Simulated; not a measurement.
Rows from a G0W0 calculation on Te2W (2H monolayer) (G0W0 on PBEsol, plane waves, PAW; 9×9×1 mesh, 167 empty bands, screening to 38 eV), in eV. Spin-orbit coupling is left out.

| row | k | band | start | Σx | Σc at the solution | Vxc |
| --- | --- | --- | --- | --- | --- | --- |
| A | (0.111, 0.222, 0.000) | c2 | -2.552 | -13.902 | -3.592 | -18.364 |
| B | (0.111, 0.222, 0.000) | v1 | -5.311 | -18.511 | 1.251 | -17.532 |
| C | (0.333, 0.333, 0.000) | v1 | -4.716 | -17.415 | 0.524 | -17.166 |
| D | (0.111, 0.222, 0.000) | c1 | -3.342 | -12.570 | -3.057 | -16.406 |
| E | (0.333, 0.333, 0.000) | c1 | -3.358 | -14.976 | -3.285 | -19.180 |
| F | (0.333, 0.333, 0.000) | c2 | -2.750 | -12.407 | -3.342 | -16.574 |

Q: Give the quasiparticle energies and the shift of each level.

The quasiparticle equation reads E = start + Σx + Σc(E) − Vxc.

| row | E (eV) | shift (eV) |
| --- | --- | --- |
| A | -1.682 | +0.870 |
| B | -5.039 | +0.272 |
| C | -4.440 | +0.276 |
| D | -2.562 | +0.780 |
| E | -2.439 | +0.919 |
| F | -1.926 | +0.825 |

The gap over the computed points goes from 1.36 eV to 1.88 eV.

Limits: not at the basis limit; coarse mesh for a sheet; no spin-orbit coupling.

Run time: 35 s on 1 × NVIDIA H100 80GB HBM3 (shared by up to 6 runs) with 3 threads of AMD EPYC 7R13 (Zen 3), shared host (G0W0, PBEsol, Te2W, 3 atoms, k-mesh 9×9×1, cutoff 420 eV, 167 empty bands, screening cutoff 38 eV, contour deformation).

[Runs of the session that timed out or met a known fault of the program may be left out.]

[Cells called generated may have been cut or substituted from an entry of the Crystallography Open Database or the Materials Project.]

[Hosts, paths, dates, database ids (printed as entryN), source tags and the programs' standing remarks are cut or masked in the printed files.]
